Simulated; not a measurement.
# Band gap of SnO2 (2H monolayer) from density functionals to GW

Aim: the gap of SnO2 (2H monolayer) at several levels of theory on one structure, with the time that each takes.

Method: density functionals, hybrids and G0W0, plane waves, PAW.

**1. Starting point**

The cell holds 3 atoms: 1 Sn and 2 O. Cell: a = 3.063 Å, b = 3.063 Å, c = 28.100 Å, α = 90.0°, β = 90.0°, γ = 120.0°. Vacuum lies along c.

The structure was relaxed with PBEsol. The runs that relaxed it are not among those shown. The Coulomb interaction is cut off across the vacuum.

The logs state that the PAW files were generated under PBE.

**2. PBEsol on the 9×9×1 mesh**

Levels along a band path and on the mesh show where this functional puts the band edges.

This step: DFT, PBEsol, plane waves, PAW; PAW set soft_1.

Input file input.yaml:

```yaml
crystal:
  lattice:
    - [3.0633657874, 0.0, 0.0]
    - [-1.5316828937, 2.652952593, 0.0]
    - [0.0, 0.0, 28.1]
  atoms:
    - { symbol: Sn, position: [0.3333333333, 0.6666666667, 0.5] }
    - { symbol: O, position: [0.6666666667, 0.3333333333, 0.5434533073] }
    - { symbol: O, position: [0.6666666667, 0.3333333333, 0.4565466927] }
  periodic: [true, true, false]
kpoints:
  mp_grid: { grid: [9, 9, 1] }
  band_path:
    path:
      - [0, 0, 0]
      - [0.5, 0, 0]
      - [0.3333333333333, 0.3333333333333, 0]
      - [0, 0, 0]
    npoints: 10
hamiltonian:
  xc: pbesol
  pseudopotentials: { kind: paw, paw: { folder: soft_1 }, xc_functional: pbe }
scf:
  occupations: { method: fermi_dirac, width: 0.02 }
  n_extra_bands: 5
output:
  eigenvalues: true
  forces: true
  stress: true
  write_density: true
  write_potential: true
  elf: true
  volumetric_format: npy
```

Run with:

```console
dft run input.yaml --threads 8 --pin off --max-ram 17510MiB --backend cpu --events-out ev --progress --plain --runs-dir out
```

Numbers of over 12 decimals in the logs are rounded to 6 here.

The log of the run:

```text
scf.n_extra_bands = 5 over 13 filled bands (N_el = 26.0): the run solves 18 bands
Engine: dft, aarch64-unknown-linux-gnu
Pseudopotentials: kind: paw
Pseudopotential: Sn, paw, valence charge 14, recommended cutoff 420 eV (normal), soft_1/Sn.paw
Pseudopotential: O, paw, valence charge 6, recommended cutoff 420 eV (normal), soft_1/O.paw
Functional definition: PBEsol
  exchange = pbesol_x
  correlation = pbesol_c
Crystal: 3 atoms, lattice volume = 228.368 Å³
Basis set: ecut = 420 eV, 4437 PW (Γ), exchange–correlation on 48×48×384 points (8 copies of the dense FFT grid, shifted against one another)
Bands: 18, of which v1, the nominal top of the filled ones, is band 13 counted from 1 (12 counted from 0)
Symmetry: 12 space group operations
Space group: P-6m2 (ITA 187), of the structure as read, at distance tolerance 6.1e-5 Å
k-points: 12 of 81 (time reversal used)
Non-local potential: Sn, projectors of the file, l = 0: 2, l = 1: 2, l = 2: 2, l = 3: 1
Non-local potential: O, projectors of the file, l = 0: 2, l = 1: 2, l = 2: 1
PAW form: soft (Blöchl's): semilocal exchange-correlation on the pseudo side does not see the compensation charge
PAW frozen core: Sn, regenerated for the run's functional, and the local potential with it (the file was generated under x = pbe(κ = 0.804, μ = 0.219515), c = pbe(β = 0.066725))
PAW frozen core: O, regenerated for the run's functional, and the local potential with it (the file was generated under x = pbe(κ = 0.804, μ = 0.219515), c = pbe(β = 0.066725))
PAW one-centre angular grid: Sn, 590 points (default); XC on 64 Gauss nodes
PAW one-centre angular grid: O, 110 points (default); XC on 64 Gauss nodes
Initial density: superposition of atomic densities (neutral atoms: chi_scale 0, normalization atom)
Initial wavefunctions: pseudopotential atomic-orbital guess
Functional: x = pbesol(κ = 0.804, μ = 0.123457), c = pbesol(β = 0.046)
SCF iter   1: F=—  HF=-7072.195726 eV  |F-HF|=—  |Δ(HF+E_count)|=         —  Δρ=5.87e-2  dr2=9.59e0  ethr=3.10e-3  ⟨swp⟩=13.3  Hψ=1974  notcnv=0
preconditioner: auto → none  [insulator: Δε(μ)=2.406 eV  Ē_g=19.554 eV  σ=0.020 eV  W_gap=1.00  n_scr=16 (ndim 8)  ℏωp=12.5 eV  f_vac=0.795  D(μ)=0.00/eV (n_scr^D=0)  ε∞_Penn≈1.4]
SCF iter   2: F=—  HF=-7070.783496 eV  |F-HF|=—  |Δ(HF+E_count)|=    1.41e0  Δρ=4.97e-2  dr2=4.49e0  ethr=3.10e-3  ⟨swp⟩=5.8  Hψ=883  notcnv=0  defer=12
preconditioner: auto → LDOS  [insulator: Δε(μ)=0.683 eV  Ē_g=19.938 eV  σ=0.020 eV  W_gap=0.77  n_scr=16 (ndim 8)  ℏωp=12.5 eV  f_vac=0.803  D(μ)=1.08/eV (n_scr^D=8)  ε∞_Penn≈1.4  β→1.0]
SCF iter   3: F=—  HF=-7069.615775 eV  |F-HF|=—  |Δ(HF+E_count)|=    1.17e0  Δρ=5.59e-3  dr2=4.15e-2  ethr=3.10e-3  ⟨swp⟩=4.9  Hψ=760  notcnv=0  defer=11
SCF iter   4: F=—  HF=-7069.611264 eV  |F-HF|=—  |Δ(HF+E_count)|=   4.51e-3  Δρ=7.05e-4  dr2=1.29e-3  ethr=1.60e-4  ⟨swp⟩=4.0  Hψ=601  notcnv=0  defer=11
SCF iter   5: F=—  HF=-7069.610913 eV  |F-HF|=—  |Δ(HF+E_count)|=   3.51e-4  Δρ=1.54e-4  dr2=2.05e-5  ethr=4.96e-6  ⟨swp⟩=3.7  Hψ=565  notcnv=0  defer=11
SCF iter   6: F=—  HF=-7069.611096 eV  |F-HF|=—  |Δ(HF+E_count)|=   1.84e-4  Δρ=3.69e-5  dr2=1.84e-6  ethr=7.89e-8  ⟨swp⟩=3.8  Hψ=585  notcnv=0  defer=11
SCF iter   7: F=-7069.611107 eV  HF=-7069.611106 eV  |F-HF|=1.70e-7  |Δ(HF+E_count)|=   9.99e-6  Δρ=3.91e-6  dr2=2.46e-8  ethr=3.85e-10  ⟨swp⟩=28.9  Hψ=2995  notcnv=0
SCF 1 converged in 7 iterations: F = -7069.611107 eV  dr2 = 2.46e-8
[...]
NSCF: frozen V_eff on 31 k-points
WARN: The output density's exchange-correlation potential varies sharply where the density is thin. Do not read a vacuum level from v_tot or v_xc, or from such a field of the output density. On a cell that repeats whose density bears no net charge and no dipole along the vacuum's axis use v_es (v_loc + v_h of the components); under efield.dipole_correction with no amplitude use v_es + v_field, which holds any externa [...]
SCF converged after 7 iterations
Free energy (F): -7069.611107 eV
Harris-Foulkes:  -7069.611106 eV  (|F-HF|=1.70e-7)
Internal energy: -7069.611107 eV  (E = F + TS)
E sigma→0 (E₀):  -7069.611107 eV
Fermi energy:    -8.149347 eV
--- Per-component energies (eV) ---
  E_band       = -527.341198
  E_kinetic    = 504.380706
  E_local      = -46096.212100  (includes V_loc(G=0)·N_el)
  E_nonlocal   = 252.161868
  E_hartree    = 22742.920289
  E_xc         = -265.097354
  E_vxc        = -260.751771  (∫ρ·V_xc dr)
  E_paw        = -4611.728623  (= ΣΔE_a)
  E_vpaw       = -412.767374  (= ΣTr[D̂ρ^β])
  E_aug_tail   = 0.001715  (compensation charges beyond the density's cutoff)
  E_ewald      = 20403.606976
  E_core_change = 0.355415  (= ΣΔE_core)
  E_smearing   = -0.000000  (= −TS)
  E_closure    = -0.000000  (closes the sum)
  Σ components = -7069.611107   (vs F -7069.611107, Δ=0.00e0)
--- Forces (eV/Å), atoms counted from 1 ---
  atom   1  Sn    -0.00000000     0.00000000     0.00000000
  atom   2  O      0.00000000    -0.00000000     0.00038874
  atom   3  O      0.00000000    -0.00000000    -0.00038874
  max |Σ_I F_I| component: 1.85e-17 eV/Å
--- 2D stress c σ (N/m, compression-positive) ---
        0.039884       0.000000       0.000000
        0.000000       0.039884       0.000000
        0.000000       0.000000       0.000000
  P = ½ c Tr σ = 0.0399 N/m
--- Band table (eV; the first three rows and the last of 12) ---
  k-point 0: bands = [... 9 lower, -9.8903, -9.3345, -9.3345, -9.2366, -7.8188, -2.6919, -0.2640 (-0.2712°), -0.0530, ... 1 higher]
  k-point 1: bands = [... 9 lower, -10.0631, -9.8086, -9.3549, -9.1593, -7.1233, -2.0973, -0.0409 (-0.0464°), 0.2091, ... 1 higher]
  k-point 2: bands = [... 9 lower, -10.7872, -10.4840, -9.4062, -8.9703, -6.0644, -1.0384, -0.8105 (-0.8105°), 0.7143, ... 1 higher]
  k-point 11: bands = [... 9 lower, -11.9047, -11.6040, -10.5058, -8.5110, -3.6576, -3.5801, 1.4827, 2.0860, ... 1 higher]
  ° read free of the cell's end (the report's vacuum.weakly_bound_levels)
```

Run time: 1.7 s. Hardware: 8 threads of Arm Neoverse V2, shared host; peak memory 0.59 GiB.

In the SCF lines HF is the Harris–Foulkes energy and dr2 the Hartree energy of the density residual, in eV; the loop may stop once dr2 is under the threshold and the program's other checks hold. Hψ counts applications of the Hamiltonian.

Numbers from this step:

* filled bands: 13
* gap: 0.6922 eV
* valence top at: K
* conduction bottom at: Γ
* least direct gap: 1.418 eV
* cell height: 28.10 Å
* thickness between outer atoms: 2.442 Å
* ionisation potential (top face): 8.511 eV
* electron affinity (top face): 7.819 eV

Over mesh and path the gap is 0.692 eV, from k = (0.333, 0.333, 0.000) to k = Γ. The least direct gap found is 1.418 eV, at k = Γ. The program's warnings for this run: xc potential rough in thin density.

**3. PBEsol+SOC on the 9×9×1 mesh**

This run has two-component orbitals with spin-orbit coupling.

This step: DFT, PBEsol with spin-orbit coupling, plane waves, PAW; PAW set soft_1.

input.yaml, the sections that differ from step 2:

```yaml
hamiltonian:
  xc: pbesol
  pseudopotentials: { kind: paw_fr, paw: { folder: soft_1 }, xc_functional: pbe }
scf:
  occupations: { method: fermi_dirac, width: 0.02 }
  n_extra_bands: 10
magnetization:
  noncollinear: true
  spin_orbit: true
output:
  eigenvalues: true
  forces: true
  stress: true
# crystal, kpoints: as in step 2
```

The log of the run:

```text
[...]
non-collinear run that drives no moment, with spin-orbit: no starting moment large enough to seed its density (crystal.atoms[].spin), no starting occupations that ask for one, no magnetisation constraint and no magnetic field, so the semilocal B_xc is pinned to zero
Crystal: 3 atoms, lattice volume = 228.368 Å³
Basis set: ecut = 420 eV, 4437 PW (Γ), exchange–correlation on 48×48×384 points (8 copies of the dense FFT grid, shifted against one another)
Bands: 36, of which v1, the nominal top of the filled ones, is band 26 counted from 1 (25 counted from 0)
Symmetry: 12 space group operations + 12 with time reversal
[...]
k-points: 12 of 81 (time reversal used)
Projection manifold: j_resolved (fully-relativistic pseudo-atomic orbitals)
[...]
--- Forces (eV/Å), atoms counted from 1 ---
  atom   1  Sn    -0.00000000     0.00000000     0.00000000
  atom   2  O      0.00000000    -0.00000000    -0.00051270
  atom   3  O      0.00000000    -0.00000000     0.00051270
  max |Σ_I F_I| component: 3.70e-17 eV/Å
--- 2D stress c σ (N/m, compression-positive) ---
        0.007689       0.000000       0.000000
        0.000000       0.007689       0.000000
        0.000000       0.000000       0.000000
  P = ½ c Tr σ = 0.0077 N/m
--- Band table (eV; the first three rows and the last of 12) ---
  k-point 0: bands = [... 22 lower, -9.3183, -9.3183, -9.2356, -9.2356, -7.8146, -7.8146, -2.7206, -2.7206, ... 6 higher]
  k-point 1: bands = [... 22 lower, -9.3537, -9.3537, -9.1591, -9.1591, -7.1200, -7.1200, -2.1286, -2.1286, ... 6 higher]
  k-point 2: bands = [... 22 lower, -9.4051, -9.4051, -8.9704, -8.9704, -6.0618, -6.0618, -1.1446, -1.1446, ... 6 higher]
  k-point 11: bands = [... 22 lower, -10.5064, -10.4997, -8.5134, -8.5086, -3.7330, -3.5902, -3.5830, -3.5647, ... 6 higher]
  ° read free of the cell's end (the report's vacuum.weakly_bound_levels)
[key lines of the parts left out:]
SCF converged after 8 iterations
Magnetization: |M| = 0.0000 μB,  M = (+0.0000, +0.0000, +0.0000) μB
Free energy (F): -7071.694602 eV
Fermi energy:    -8.147174 eV
```

It took 9.7 s on 8 threads; peak memory 1.4 GiB; 73 s of CPU time.

This step gave:

- filled bands: 26
- gap: 0.6940 eV
- valence top at: K
- conduction bottom at: Γ
- least direct gap: 1.421 eV
- cell height: 28.10 Å
- thickness between outer atoms: 2.442 Å
- ionisation potential (top face): 8.509 eV
- electron affinity (top face): 7.815 eV

Over mesh and path the gap is 0.694 eV, from k = (0.333, 0.333, 0.000) to k = Γ. The least direct gap found is 1.421 eV, at k = Γ. PBEsol+SOC against PBEsol: 0.694 − 0.692 = +0.002 eV, with the same mesh, set of files (read in its fully relativistic form for the spin-orbit run) and cutoff, and both edges at the same k points.

**4. r2SCAN on the 9×9×1 mesh**

r2SCAN is a meta-GGA: it depends on the kinetic-energy density as well as on the density and its gradient.

This step: DFT, r2SCAN, plane waves, PAW; PAW set soft_1.

Input file input.yaml:

```yaml
crystal:
  lattice:
    - [3.0633657874, 0.0, 0.0]
    - [-1.5316828937, 2.652952593, 0.0]
    - [0.0, 0.0, 28.1]
  atoms:
    - { symbol: Sn, position: [0.3333333333, 0.6666666667, 0.5] }
    - { symbol: O, position: [0.6666666667, 0.3333333333, 0.5434533073] }
    - { symbol: O, position: [0.6666666667, 0.3333333333, 0.4565466927] }
  periodic: [true, true, false]
kpoints:
  mp_grid: { grid: [9, 9, 1] }
  band_path:
    path: [[0.0, 0.0, 0.0], [0.5, 0.0, 0.0], [0.3333333333, 0.3333333333, 0.0]]
    npoints: 1
hamiltonian:
  xc: r2scan
  pseudopotentials: { kind: paw, paw: { folder: soft_1 } }
scf:
  occupations: { method: fixed }
  n_extra_bands: 5
output:
  eigenvalues: true
  forces: true
  stress: true
  write_density: true
  write_potential: true
  elf: true
  volumetric_format: npy
```

The log of the run:

```text
[...]
Crystal: 3 atoms, lattice volume = 228.368 Å³
Basis set: ecut = 500 eV, 5875 PW (Γ), exchange–correlation on 96×96×864 points (64 copies of the dense FFT grid, shifted against one another)
Bands: 18, of which v1, the nominal top of the filled ones, is band 13 counted from 1 (12 counted from 0)
Symmetry: 12 space group operations
[...]
k-point 1: bands = [... 9 lower, -10.4729, -10.1977, -9.7538, -9.5734, -7.1209, -1.6397 (-1.6397°), 0.2636 (0.2243°), 0.4277, ... 1 higher]
  k-point 2: bands = [... 9 lower, -11.1691, -10.8947, -9.8053, -9.3834, -6.0084, -0.5896 (-0.5896°), -0.3178 (-0.3178°), 1.0394, ... 1 higher]
  k-point 11: bands = [... 9 lower, -12.2788, -12.0567, -10.9081, -8.9224, -3.4267, -3.3080, 2.0030, 2.7457, ... 1 higher]
  ° read free of the cell's end (the report's vacuum.weakly_bound_levels)
[key lines of the parts left out:]
SCF converged after 9 iterations
Free energy (F): -7173.889507 eV
Fermi energy:    -8.922369 eV
P = ½ c Tr σ = -0.3145 N/m
```

Run time: 2.7 s. Hardware: 8 threads; peak memory 0.99 GiB.

This step gave:

| Property | Result |
| --- | --- |
| gap | 1.109 eV |
| valence top at | K |
| conduction bottom at | Γ |
| least direct gap | 1.839 eV |
| ionisation potential (top face) | 8.922 eV |
| electron affinity (top face) | 7.814 eV |

Over mesh and listed points the gap is 1.109 eV, from k = (0.333, 0.333, 0.000) to k = Γ. The least direct gap found is 1.839 eV, at k = Γ. r2SCAN against PBEsol: 1.109 − 0.692 = +0.417 eV. The runs also differ in plane-wave cutoff (420 eV and 500 eV), so how much of this comes from the functional alone is not known. The program's warnings for this run: xc potential rough in thin density.

**5. HSE06 on the 6×6×1 mesh**

HSE06 mixes in a quarter of exact exchange at short range.

This step: DFT, HSE06, plane waves, PAW; PAW set soft_1.

Edit input.yaml of step 4 so:

```diff
@@ -11,3 +11,3 @@
 kpoints:
-  mp_grid: { grid: [9, 9, 1] }
+  mp_grid: { grid: [6, 6, 1] }
   band_path:
@@ -16,3 +16,3 @@
 hamiltonian:
-  xc: r2scan
+  xc: hse06
   pseudopotentials: { kind: paw, paw: { folder: soft_1 } }
@@ -21,9 +21,4 @@
   n_extra_bands: 5
+  convergence: { dr2_threshold: 1.0e-10 }
 output:
   eigenvalues: true
-  forces: true
-  stress: true
-  write_density: true
-  write_potential: true
-  elf: true
-  volumetric_format: npy
```

The log of the run:

```text
[...]
davidson cushion auto → on  (no smearing: the cushion is to keep the highest requested band from converging to the state above it; pin scf.eigensolver.cushion to override)
Crystal: 3 atoms, lattice volume = 228.368 Å³
Basis set: ecut = 420 eV, 4437 PW (Γ)
Bands: 18, of which v1, the nominal top of the filled ones, is band 13 counted from 1 (12 counted from 0)
Symmetry: 12 space group operations
[...]
k-points: 7 of 36 (time reversal used)
[...]
k-point 0: bands = [... 9 lower, -11.0136, -10.5195, -10.4372, -10.4372, -7.7304, -2.1718, -0.1990, 0.0056, ... 1 higher]
  k-point 1: bands = [... 9 lower, -11.4336, -11.4066, -10.4891, -10.3445, -6.3978, -0.9206, 0.2641, 0.6209, ... 1 higher]
  k-point 2: bands = [... 9 lower, -12.9641, -12.1417, -10.5895, -10.0050, -4.8704, -2.1896, 1.1022, 2.0013, ... 1 higher]
  k-point 6: bands = [... 9 lower, -13.1717, -13.0747, -11.7167, -9.7583, -3.2311, -2.9263, 2.3601, 3.0702, ... 1 higher]
  the weakly bound empty levels are not read free of the cell's end (exact_exchange)
[key lines of the parts left out:]
Free energy (F): -7160.481999 eV
Fermi energy:    -9.758347 eV
```

Elapsed: 13 s, on 8 threads; peak memory 2.4 GiB.

Numbers from this step:

```yaml
gap: 2.028 eV
valence_top_at: K
conduction_bottom_at: Γ
least_direct_gap: 2.707 eV
ionisation_potential_top_face: 9.758 eV
electron_affinity_top_face: 7.730 eV
exact_exchange_fraction: 0.25
```

Over mesh and listed points the gap is 2.028 eV, from k = (0.333, 0.333, 0.000) to k = Γ. The least direct gap found is 2.707 eV, at k = Γ. HSE06 against PBEsol: 2.028 − 0.692 = +1.336 eV. The runs also differ in mesh (9×9×1 and 6×6×1), so how much of this comes from the functional alone is not known. The program's warnings for this run: metallic iterate.

**6. PBE0 on the 6×6×1 mesh**

PBE0 mixes in a quarter of exact exchange at all distances.

This step: DFT, PBE0, plane waves, PAW; PAW set soft_1.

Edit input.yaml of step 5 so:

```diff
@@ -16,3 +16,3 @@
 hamiltonian:
-  xc: hse06
+  xc: pbe0
   pseudopotentials: { kind: paw, paw: { folder: soft_1 } }
@@ -21,3 +21,2 @@
   n_extra_bands: 5
-  convergence: { dr2_threshold: 1.0e-10 }
 output:
```

The log of the run:

```text
[...]
Crystal: 3 atoms, lattice volume = 228.368 Å³
Basis set: ecut = 420 eV, 4437 PW (Γ)
Bands: 18, of which v1, the nominal top of the filled ones, is band 13 counted from 1 (12 counted from 0)
Symmetry: 12 space group operations
[...]
k-points: 7 of 36 (time reversal used)
[...]
k-point 0: bands = [... 9 lower, -11.3984, -10.9279, -10.8392, -10.8392, -7.4064, -1.8206, -0.0398, 0.1125, ... 1 higher]
  k-point 1: bands = [... 9 lower, -11.8431, -11.7979, -10.8925, -10.7544, -6.0480, -0.5654, 0.4700, 0.7322, ... 1 higher]
  k-point 2: bands = [... 9 lower, -13.3822, -12.5414, -10.9941, -10.4146, -4.5035, -1.8218, 1.4585, 2.2083, ... 1 higher]
  k-point 6: bands = [... 9 lower, -13.5900, -13.4851, -12.1285, -10.1683, -2.8611, -2.5448, 2.7454, 3.4496, ... 1 higher]
  the weakly bound empty levels are not read free of the cell's end (exact_exchange)
[key lines of the parts left out:]
Free energy (F): -7159.911214 eV
Fermi energy:    -10.168299 eV
```

The job ended after 12 s (8 threads; peak memory 2.4 GiB).

This step gave:

```
gap                             : 2.762 eV
valence top at                  : K
conduction bottom at            : Γ
least direct gap                : 3.433 eV
ionisation potential (top face) : 10.17 eV
electron affinity (top face)    : 7.406 eV
exact-exchange fraction         : 0.25
```

Over mesh and listed points the gap is 2.762 eV, from k = (0.333, 0.333, 0.000) to k = Γ. The least direct gap found is 3.433 eV, at k = Γ. PBE0 against HSE06: 2.762 − 2.028 = +0.734 eV, with the same mesh, files and cutoff, and both edges at the same k points. The program's warnings for this run: metallic iterate.

(Continued in part 2 of 2.)

[Paths, hosts, dates, memory and timing lines, banners, echoed tables and standing remarks are left out of the program output.]

[Logs are printed without paths, hosts, clocks, repeated set-up lines and the standing remarks that a program may print on its own settings, such as how far it seeks lower states.]

[Runs of the session that timed out or met a known fault of the program may be left out.]

[Cells called generated may have been cut or substituted from an entry of the Crystallography Open Database or the Materials Project.]

[Hosts, paths, dates, database ids (printed as entryN), source tags and the programs' standing remarks are cut or masked in the printed files.]
